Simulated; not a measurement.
# Band gap of GeH (hydrogen-terminated (111) film, 2 layers) from density functionals to GW, part 2 of 2

What gap does each level of theory give for GeH (hydrogen-terminated (111) film, 2 layers), and in what time?

Density functionals, hybrids and G0W0, plane waves, PAW. Known limits of the many-body steps: finite bands, screening cutoff and k mesh; no spin-orbit coupling in G0W0.

So far. Step 3 (PBEsol+SOC on the 6×6×1 mesh): Over mesh and listed points the gap is 1.130 eV, direct, at k = Γ. PBEsol+SOC against PBEsol: 1.130 − 1.226 = −0.096 eV, with the same mesh, set of files (read in its fully relativistic form for the spin-orbit run) and cutoff, and both edges at the same k points.

## Step 5: G0W0@PBEsol, 6×6×1 mesh, 631 empty bands, screening to 75 eV, PAW set soft_1 files

G0W0 replaces the xc potential by a self-energy built once from the orbitals of the start. Levels are corrected in the window of bands that the input names, at points of the mesh.

This step: G0W0 on PBEsol, plane waves, PAW; PAW set soft_1.

input.yaml reads:

```yaml
crystal:
  lattice:
    - [4.000810168, 0.0, 0.0]
    - [2.000405084, 3.4648032412, 0.0]
    - [0.0, 0.0, 30.9]
  atoms:
    - { symbol: Ge, position: [0.6666666667, 0.6666666667, 0.4880669943] }
    - { symbol: Ge, position: [0.0, 1.0, 0.5119330057] }
    - { symbol: H, position: [0.6666666667, 0.6666666667, 0.4380182977] }
    - { symbol: H, position: [0.0, 1.0, 0.5619817023] }
  periodic: [true, true, false]
kpoints:
  mp_grid: { grid: [6, 6, 1] }
hamiltonian:
  xc: pbesol
  pseudopotentials: { kind: paw, paw: { folder: soft_1 }, xc_functional: pbe }
scf:
  occupations: { method: fixed }
  convergence: { dr2_threshold: 1.0e-10 }
gw:
  n_empty_bands: 631
  ecut_chi: 75.0
  qp_bands: [v2, c2]
  qp_kpoints: band_edges
  screening: { model: contour_deformation }
```

Run with:

```console
dft run input.yaml --threads 3 --pin off --max-ram 92160MiB --backend cuda --events-out ev --progress --plain --runs-dir out --devices 1 --max-vram 13GiB
```

Numbers of over 12 decimals in the logs are rounded to 6 here.

The program printed:

```text
GPUs: using 1 of 1 available (devices: 1).
[...]
GPU FFT provider: cuFFT
GPU libraries: cuBLAS 13.8.2, cuFFT 12.4.0, cuSOLVER 12.3.4
Crystal: 4 atoms, lattice volume = 428.336 Å³
Basis set: ecut = 420 eV, 8419 PW (Γ)
Bands: 19, of which v1, the nominal top of the filled ones, is band 15 counted from 1 (14 counted from 0)
Symmetry: 12 space group operations
[...]
k-points: 7 of 36
[...]
3    17     -1.1293    -4.6743    -3.4179    -8.5156  0.7216    -0.6909    -0.7058  root
     4    14     -7.4739   -16.1286     2.6448   -12.5659  0.6764    -8.5012    -8.3918  root ?
     4    15     -6.5005   -14.7577     1.4098   -12.7886  0.6850    -7.0894    -7.0598  root
     4    16     -1.0448    -5.6398    -3.3513    -9.4290  0.7200    -0.5907    -0.6069  root
     4    17     -0.9869    -8.5947    -3.9899   -13.1836  0.6884    -0.3511    -0.3879  root
[key lines of the parts left out:]
SCF converged after 9 iterations
Free energy (F): -8537.787209 eV
Fermi energy:    -4.843838 eV
```

Elapsed: 37 s, on 1 × NVIDIA H100 80GB HBM3 (shared by 6 runs) with 3 threads of AMD EPYC 7R13 (Zen 3), shared host; peak memory 2.3 GiB.

This step gave:

```
bands summed                                    : 646
plane waves in the screening matrix             : 613
G0W0 gap over the corrected points              : 2.319 eV
k of the valence top                            : 0, 0, 0
k of the conduction bottom                      : 0, 0, 0
starting gap on the mesh                        : 1.226 eV
Z at the valence top                            : 0.7018
Z at the conduction bottom                      : 0.7115
least direct G0W0 gap over the corrected points : 2.319 eV
```

Over 5 of 7 irreducible mesh points the G0W0 gap is 2.319 eV, direct, at k = Γ. The PBEsol gap of this run on the mesh is 1.226 eV. The two states that bound the G0W0 gap lie that far apart at the start, so the correction of the gap is 2.319 − 1.226 = +1.093 eV. The program marks 3 of the 20 corrected levels as in doubt (energies apart), neither edge state among them.

## Step 6: The ladder

Each gap is the least one over the points named; times are wall times on shared hosts, not benchmarks. A G0W0 time includes the run's own self-consistent start. Runs with listed points see these and the mesh alone, so an edge that moves elsewhere is missed. Rows marked * are further runs, not shown as steps, whose inputs differ from the G0W0 step on the same start in the columns given; solver thresholds can differ too. Rows marked ? have an edge level that the program doubts.

| level | mesh | files, cutoff | bands summed, screening | points | gap (eV) | valence top | conduction bottom | least direct gap (eV) | time |
| --- | --- | --- | --- | --- | --- | --- | --- | --- | --- |
| PBEsol | 6×6×1 | soft_1 PAW, 420 eV | - | mesh and path | 1.226 | Γ | Γ | 1.226 | 12 s |
| PBEsol+SOC | 6×6×1 | soft_1 PAW, 420 eV | - | mesh and listed points | 1.130 | Γ | Γ | 1.130 | 12 s |
| HSE06 | 6×6×1 | soft_1 PAW, 420 eV | - | mesh and listed points | 2.025 | Γ | Γ | 2.025 | 34 s |
| G0W0@PBEsol*? | 6×6×1 | soft_1 PAW, 420 eV | 270, 41 eV | 5 of 7 irreducible mesh points | 2.224 | Γ | Γ | 2.224 | 23 s |
| G0W0@PBEsol | 6×6×1 | soft_1 PAW, 420 eV | 646, 75 eV | 5 of 7 irreducible mesh points | 2.319 | Γ | Γ | 2.319 | 37 s |

## Step 7: Summary of results

```
PBEsol, over mesh and path                                          : 1.226 eV
PBEsol+SOC, over mesh and listed points                             : 1.130 eV
HSE06, over mesh and listed points                                  : 2.025 eV
G0W0@PBEsol (646 bands, 6×6×1), over 5 of 7 irreducible mesh points : 2.319 eV
known limits                                                        : finite bands, screening cutoff and k mesh; no spin-orbit coupling in G0W0
```

What this shows: The rows run from 1.130 eV (PBEsol+SOC) to 2.319 eV (G0W0@PBEsol (646 bands, 6×6×1)). They differ in bands and screening cutoff of G0W0 and the points over which the gap was sought as well as in level, so only pairs that share these are like for like. PBEsol+SOC against PBEsol: 1.130 − 1.226 = −0.096 eV, with the same mesh, set of files (read in its fully relativistic form for the spin-orbit run) and cutoff, and both edges at the same k points. The spin-orbit run sees mesh and listed points alone, so its gap is an upper bound: the coupling can move an edge off these points, and the change over the zone, its sign included where it is small, is not known. HSE06 against PBEsol: 2.025 − 1.226 = +0.799 eV, with the same mesh, files and cutoff, and both edges at the same k points. G0W0@PBEsol (646 bands, 6×6×1) moves the gap of its own start on the mesh by 2.319 − 1.226 = +1.093 eV, between the same two levels. Both edges that PBEsol shows over mesh and path lie at k points where levels were corrected. Levels at other points were not corrected, so a lower G0W0 gap elsewhere in the zone is not ruled out. What spin-orbit coupling does to the G0W0 levels was not computed, so no sum with the G0W0 gap is formed. For G0W0@PBEsol: from 270 bands and 41 eV to 646 bands and 75 eV the gap moves by 2.319 − 2.224 = +0.095 eV; bands and screening cutoff rise together, so their parts are not told apart. Two runs can't test a law of convergence, so the limit is not known. For G0W0@PBEsol (646 bands, 6×6×1): the program marks 3 of the 20 corrected levels as in doubt (energies apart), neither edge state among them. The G0W0 runs are scalar-relativistic. No pair of G0W0 runs that differ in the mesh alone is shown (6×6×1 is a supercell whose nearest images lie 24 Å apart), so the error from the mesh is not known here. G0W0 is shown with one set of atomic data (soft_1 PAW), so the error from the files is not known here.

[Paths, hosts, dates, memory and timing lines, banners, echoed tables and standing remarks are left out of the program output.]

[Logs are printed without paths, hosts, clocks, repeated set-up lines and the standing remarks that a program may print on its own settings, such as how far it seeks lower states.]

[Runs of the session that timed out or met a known fault of the program may be left out.]

[Cells called generated may have been cut or substituted from an entry of the Crystallography Open Database or the Materials Project.]

[Hosts, paths, dates, database ids (printed as entryN), source tags and the programs' standing remarks are cut or masked in the printed files.]
